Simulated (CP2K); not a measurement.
# Core excitations of 2-methylpyrimidine

Aim: the absorption lines of gas-phase 2-methylpyrimidine (C K edge), atom by atom, and how they depend on functional, basis and the core-level correction.

Main program and level: CP2K 2026.2; linear-response TDDFT with core-valence separation, all-electron GAPW.

Most raw output is cut from this account.

### 1. Set-up

Bond lengths: C1–C2 1.496 Å, C2–N3 1.347 Å, N3–C4 1.346 Å, C4–C5 1.374 Å, C5–C6 1.374 Å, C2–N7 1.347 Å, C6–N7 1.346 Å, C1–H8 1.094 Å, C1–H9 1.094 Å, C1–H10 1.094 Å, C4–H11 1.086 Å, C5–H12 1.080 Å, C6–H13 1.086 Å. Angles: C1–C2–N3 117.7°, C1–C2–N7 117.7°, N3–C2–N7 124.6°, C2–C1–H8 110.6°, C2–C1–H9 110.6°, C2–C1–H10 109.7°, H8–C1–H9 108.2°, H8–C1–H10 108.8°, H9–C1–H10 108.8°, C2–N3–C4 116.4°, N3–C4–C5 123.6°, N3–C4–H11 115.2°, C5–C4–H11 121.2°, C4–C5–C6 115.5°.

### 2. Geometry

The start structure is a rough guess, built from the bonding pattern.

run.inp

```
&GLOBAL
  PROJECT mol
  RUN_TYPE GEO_OPT
  PRINT_LEVEL LOW
  PREFERRED_DIAG_LIBRARY SCALAPACK
&END GLOBAL
&MOTION
  &GEO_OPT
    OPTIMIZER BFGS
    MAX_ITER 60
    MAX_FORCE 6.0E-4
    MAX_DR 6.0E-3
    RMS_DR 3.0E-3
  &END GEO_OPT
&END MOTION
&FORCE_EVAL
  &DFT
    BASIS_SET_FILE_NAME BASIS_MOLOPT_UZH
    POTENTIAL_FILE_NAME POTENTIAL_UZH
    CHARGE 0
    &MGRID
      CUTOFF 320
      REL_CUTOFF 40
    &END MGRID
    &SCF
      EPS_SCF 1.0E-6
      MAX_SCF 60
    &END SCF
    &XC
      &XC_FUNCTIONAL PBE
      &END XC_FUNCTIONAL
    &END XC
  &END DFT
  &SUBSYS
    &CELL
      ABC 13 13 13
      PERIODIC XYZ
    &END CELL
    &TOPOLOGY
      &CENTER_COORDINATES
      &END CENTER_COORDINATES
    &END TOPOLOGY
    &COORD
      C     2.212300   -0.199700    0.126100
      C     0.725700   -0.067900    0.019800
      N     0.217200    1.169600   -0.136500
      C    -1.124400    1.260800   -0.200900
      C    -1.964900    0.177700   -0.109100
      C    -1.346600   -1.038000    0.058400
      N    -0.010900   -1.190300    0.129700
      H     2.541300   -1.170900   -0.256000
      H     2.710900    0.583000   -0.453800
      H     2.516000   -0.110900    1.173100
      H    -1.514500    2.265700   -0.331800
      H    -3.039500    0.275500   -0.163100
      H    -1.922600   -1.954600    0.144200
    &END COORD
    &KIND C
      BASIS_SET TZV2P-MOLOPT-PBE-GTH-q4
      POTENTIAL GTH-PBE-q4
    &END KIND
    &KIND N
      BASIS_SET TZV2P-MOLOPT-PBE-GTH-q5
      POTENTIAL GTH-PBE-q5
    &END KIND
    &KIND H
      BASIS_SET TZV2P-MOLOPT-PBE-GTH-q1
      POTENTIAL GTH-PBE-q1
    &END KIND
  &END SUBSYS
&END FORCE_EVAL
```

Launch:

```console
$ OMP_NUM_THREADS=2 cp2k.psmp -i run.inp -o run.out
```

The job ended after 4.5 min (2 threads of Arm Neoverse V1, shared host; peak memory 1.2 GiB).

The optimisation converged. Bond lengths (Å): C1–C2 1.501, C2–N3 1.350, C2–N7 1.349, N3–C4 1.342, C4–C5 1.394, C5–C6 1.394, C6–N7 1.343, C–H 1.089 to 1.101.

### 3. C K edge, PBEh(45%), aug-cc-pVDZ

One atom of each bonding pattern is excited: C1 (bonded to C and 3 H), C2 (bonded to C and 2 N), C4 (bonded to C, N and H), counted 2 times and C5 (bonded to 2 C and H).

run.inp

```
&GLOBAL
  PROJECT mol
  RUN_TYPE ENERGY
  PRINT_LEVEL LOW
  PREFERRED_DIAG_LIBRARY SCALAPACK
&END GLOBAL
&FORCE_EVAL
  &DFT
    BASIS_SET_FILE_NAME EMSL_BASIS_SETS
    POTENTIAL_FILE_NAME POTENTIAL
    AUTO_BASIS RI_XAS MEDIUM
    CHARGE 0
    &MGRID
      CUTOFF 300
      REL_CUTOFF 50
      NGRIDS 5
    &END MGRID
    &QS
      METHOD GAPW
    &END QS
    &POISSON
      PERIODIC NONE
      PSOLVER WAVELET
    &END POISSON
    &SCF
      SCF_GUESS ATOMIC
      EPS_SCF 1.0E-07
      MAX_SCF 60
    &END SCF
    &XC
      &XC_FUNCTIONAL
        &HYB_GGA_XC_PBEH
          _BETA 0.45
        &END HYB_GGA_XC_PBEH
      &END XC_FUNCTIONAL
      &HF
        FRACTION 0.45
        &MEMORY
          MAX_MEMORY 4800
        &END MEMORY
      &END HF
    &END XC
    &XAS_TDP
      &DONOR_STATES
        DEFINE_EXCITED BY_INDEX
        ATOM_LIST 1 2 4 5
        STATE_TYPES 1s 1s 1s 1s
        N_SEARCH 7
        LOCALIZE
      &END DONOR_STATES
      TAMM_DANCOFF T
      N_EXCITED 30
      GRID C 150 200
      &KERNEL
        RI_REGION 3
        &XC_FUNCTIONAL
          &HYB_GGA_XC_PBEH
            _BETA 0.45
          &END HYB_GGA_XC_PBEH
        &END XC_FUNCTIONAL
        &EXACT_EXCHANGE
          FRACTION 0.45
        &END EXACT_EXCHANGE
      &END KERNEL
    &END XAS_TDP
    &LOCALIZE
    &END LOCALIZE
  &END DFT
  &SUBSYS
    &CELL
      ABC 14 14 14
      PERIODIC NONE
    &END CELL
    &TOPOLOGY
      &CENTER_COORDINATES
      &END CENTER_COORDINATES
    &END TOPOLOGY
    &COORD
      C     2.214219   -0.179831    0.109537
      C     0.721889   -0.058776    0.002950
      N     0.207086    1.177653   -0.164335
      C    -1.130999    1.270831   -0.203385
      C    -1.964458    0.159992   -0.085189
      C    -1.329846   -1.072790    0.061587
      N     0.006275   -1.197007    0.107591
      H     2.546432   -1.161747   -0.244634
      H     2.709660    0.622983   -0.446896
      H     2.512330   -0.088449    1.165485
      H    -1.539615    2.276343   -0.334925
      H    -3.048861    0.250057   -0.113588
      H    -1.904113   -1.999258    0.145802
    &END COORD
    &KIND C
      BASIS_SET aug-cc-pVDZ
      POTENTIAL ALL
    &END KIND
    &KIND N
      BASIS_SET aug-cc-pVDZ
      POTENTIAL ALL
    &END KIND
    &KIND H
      BASIS_SET aug-cc-pVDZ
      POTENTIAL ALL
    &END KIND
  &END SUBSYS
&END FORCE_EVAL
```

It took 2.1 min on 2 threads; peak memory 2.6 GiB; 3.7 min of CPU time.

215 basis functions. The leading line of an atom is its first one with 35 % of the strongest within 2.5 eV of its lowest line over the strength cut. The first lines with a strength over 0.0015, states within 0.01 eV together:

```csv
atom,energy (eV),states,"strength, one atom"
C1 (bonded to C and 3 H),283.90,1,0.0056
,284.76,1,0.0196
,284.77,1,0.0192
,285.53,1,0.0027
,285.95,1,0.0035
,286.13,1,0.0065
,286.38,1,0.0073
C2 (bonded to C and 2 N),282.26,1,0.0649
,287.86,1,0.0048
,288.87,1,0.0065
,288.95,1,0.0036
,289.10,1,0.0055
,289.25,1,0.0016
,289.54,1,0.0020
"C4 (bonded to C, N and H), 2 alike",281.50,1,0.0590
,285.53,1,0.0120
,286.58,1,0.0033
,287.09,1,0.0027
,287.32,1,0.0018
,288.20,1,0.0058
,288.24,1,0.0035
C5 (bonded to 2 C and H),281.54,1,0.0492
,284.32,1,0.0118
,285.63,1,0.0033
,285.96,1,0.0043
,286.33,1,0.0029
,286.71,1,0.0033
,287.02,1,0.0057
```

On this uncorrected scale the thresholds (GW2X ionisation energy less its shift, from the run below) lie at C1 285.7, C2 288.2, C4 287.6 and C5 286.5 eV; lines above them are discretised continuum.

Broadened with Gaussians of full width 0.5 eV, alike atoms added (oscillator strength per eV; rows of zeros left out):

```csv
E (eV),sum,C1,C2,C4
280.75,0.001,0.000,0.000,0.000
281.00,0.017,0.000,0.000,0.014
281.25,0.147,0.000,0.000,0.111
281.50,0.312,0.000,0.000,0.222
281.75,0.175,0.000,0.007,0.111
282.00,0.080,0.000,0.058,0.014
282.25,0.123,0.000,0.122,0.000
282.50,0.065,0.000,0.064,0.000
282.75,0.009,0.001,0.009,0.000
283.00,0.001,0.001,0.000,0.000
283.25,0.001,0.001,0.000,0.000
283.50,0.002,0.002,0.000,0.000
283.75,0.009,0.008,0.000,0.000
284.00,0.018,0.010,0.000,0.002
284.25,0.030,0.006,0.000,0.003
284.50,0.050,0.033,0.000,0.001
284.75,0.076,0.073,0.000,0.000
285.00,0.043,0.041,0.000,0.002
285.25,0.029,0.008,0.000,0.019
285.50,0.058,0.006,0.000,0.045
285.75,0.047,0.010,0.000,0.026
286.00,0.036,0.020,0.000,0.004
286.25,0.042,0.029,0.000,0.004
286.50,0.053,0.031,0.000,0.012
286.75,0.058,0.033,0.000,0.013
287.00,0.063,0.035,0.000,0.014
287.25,0.061,0.035,0.001,0.018
287.50,0.045,0.026,0.004,0.012
287.75,0.035,0.015,0.009,0.008
288.00,0.061,0.016,0.008,0.027
288.25,0.089,0.018,0.002,0.052
288.50,0.057,0.009,0.005,0.031
288.75,0.046,0.009,0.018,0.013
289.00,0.070,0.015,0.028,0.018
289.25,0.087,0.021,0.018,0.028
289.50,0.068,0.011,0.011,0.021
```

### 4. GW2X correction, C K edge

Changed: GW2X switched on. The orbitals of the earlier run with this functional and basis are copied in, so most of the SCF is skipped.

Edit run.inp of step 3 so:

```diff
@@ -25,3 +25,3 @@
     &SCF
-      SCF_GUESS ATOMIC
+      SCF_GUESS RESTART
       EPS_SCF 1.0E-07
@@ -64,2 +64,4 @@
       &END KERNEL
+      &GW2X
+      &END GW2X
     &END XAS_TDP
```

It took 50 s on 2 threads; peak memory 2.8 GiB.

The closing ENERGY line (-301.754 Ha) differs from the SCF total energy (-303.350 Ha); it is printed after the GW2X step and isn't used here.

Against PBEh(45%) in aug-cc-pVDZ, the leading lines move by +6.39 eV (C1, to 291.15), +5.42 eV (C2, to 287.68), +5.88 eV (C4, to 287.38) and +5.76 eV (C5, to 287.30).

```csv
atom,GW2X shift (eV),core ionisation energy (eV),leading line (eV),term value (eV)
C1,6.38,292.13,291.15,0.98
C2,5.42,293.58,287.68,5.90
C4,5.88,293.44,287.38,6.06
C5,5.76,292.25,287.30,4.95
```

### 5. Another functional, C K edge

Changed: functional from PBEh(45%) to PBE0.

Edit run.inp of step 3 so:

```diff
@@ -32,3 +32,2 @@
         &HYB_GGA_XC_PBEH
-          _BETA 0.45
         &END HYB_GGA_XC_PBEH
@@ -36,3 +35,3 @@
       &HF
-        FRACTION 0.45
+        FRACTION 0.25
         &MEMORY
@@ -57,3 +56,2 @@
           &HYB_GGA_XC_PBEH
-            _BETA 0.45
           &END HYB_GGA_XC_PBEH
@@ -61,3 +59,3 @@
         &EXACT_EXCHANGE
-          FRACTION 0.45
+          FRACTION 0.25
         &END EXACT_EXCHANGE
```

The job ended after 2 min (2 threads; peak memory 2.7 GiB; 3.5 min of CPU time).

Against PBEh(45%) in aug-cc-pVDZ, the leading lines move by -6.59 eV (C1, to 278.17), -5.29 eV (C2, to 276.97), -5.44 eV (C4, to 276.06) and -5.70 eV (C5, to 275.84); the strength of C1's goes from 0.0196 to 0.0039, so the two may not be the same state. The next line of C1 over the strength cut lies 0.09 eV higher, against 0.01.

### 6. Another basis, C K edge

Changed: basis from aug-cc-pVDZ to 6-311G**.

Edit run.inp of step 3 so:

```diff
@@ -93,3 +93,3 @@
     &KIND C
-      BASIS_SET aug-cc-pVDZ
+      BASIS_SET 6-311G**
       POTENTIAL ALL
@@ -97,3 +97,3 @@
     &KIND N
-      BASIS_SET aug-cc-pVDZ
+      BASIS_SET 6-311G**
       POTENTIAL ALL
@@ -101,3 +101,3 @@
     &KIND H
-      BASIS_SET aug-cc-pVDZ
+      BASIS_SET 6-311G**
       POTENTIAL ALL
```

Wall time 67 s (2 threads); peak memory 1.8 GiB.

Against PBEh(45%) in aug-cc-pVDZ, the leading lines move by +0.37 eV (C1, to 285.13), -0.22 eV (C2, to 282.04), -0.25 eV (C4, to 281.25) and -0.28 eV (C5, to 281.26); the strength of C1's goes from 0.0196 to 0.0391. The next line of C1 over the strength cut lies 0.08 eV higher, against 0.01.

```csv
atom,energy (eV),states,"strength, one atom"
C1 (bonded to C and 3 H),284.44,1,0.0130
,285.13,1,0.0391
,285.21,1,0.0420
,286.38,1,0.0027
C2 (bonded to C and 2 N),282.04,1,0.0662
,288.84,1,0.0108
,288.96,1,0.0040
,289.71,1,0.0232
"C4 (bonded to C, N and H), 2 alike",281.25,1,0.0608
,285.93,1,0.0242
,287.80,1,0.0022
,288.35,1,0.0067
C5 (bonded to 2 C and H),281.26,1,0.0508
,284.66,1,0.0225
,286.93,1,0.0021
,287.15,1,0.0015
```

### 7. Full TDDFT, C K edge

Changed: the Tamm–Dancoff approximation dropped. The orbitals of the earlier run with this functional and basis are copied in, so most of the SCF is skipped.

Edit run.inp of step 3 so:

```diff
@@ -25,3 +25,3 @@
     &SCF
-      SCF_GUESS ATOMIC
+      SCF_GUESS RESTART
       EPS_SCF 1.0E-07
@@ -50,3 +50,3 @@
       &END DONOR_STATES
-      TAMM_DANCOFF T
+      TAMM_DANCOFF F
       N_EXCITED 30
```

Wall time 47 s (2 threads); peak memory 2.6 GiB; 84 s of CPU time.

Against PBEh(45%) in aug-cc-pVDZ, the leading lines stay where they were.

### 8. The C K edge level by level

```csv
level,exact exchange (%),C1 (eV),C2 (eV),C4 (eV),C5 (eV)
PBE0,25,278.17*,276.97,276.06,275.84
PBEh(45%),45,284.76*,282.26,281.50,281.54
PBEh(45%) + GW2X,45,291.15*,287.68,287.38,287.30
```

Leading lines; a star marks one with a weaker line over the strength cut below it.

### 9. What came out

| Quantity | Value |
| --- | --- |
| C 1s ionisation energy, PBEh(45%) + GW2X | C1 292.13, C2 293.58, C4 293.44 and C5 292.25 eV |
| C K edge, leading lines, PBEh(45%) + GW2X | C1 291.15 eV, C2 287.68 eV, C4 287.38 eV and C5 287.30 eV |

What this shows: At PBEh(45%) + GW2X the leading lines run from C5 (bonded to 2 C and H) to C1 (bonded to C and 3 H) over 3.85 eV. Lines are vertical, at one geometry, with no vibrational structure. GW2X ionisation energies and lines can be off by 1 to 2 eV either way, and a good line position may hide errors that cancel. These values hold no scalar relativity, about 0.1 eV for C 1s. Rydberg lines, and the discretised continuum above threshold, depend on the basis and the box.

[Logs are printed without paths, hosts, clocks, repeated set-up lines and the standing remarks that a program may print on its own settings, such as how far it seeks lower states.]

[Hosts, paths, dates, database ids (printed as entryN), source tags and the programs' standing remarks are cut or masked in the printed files.]
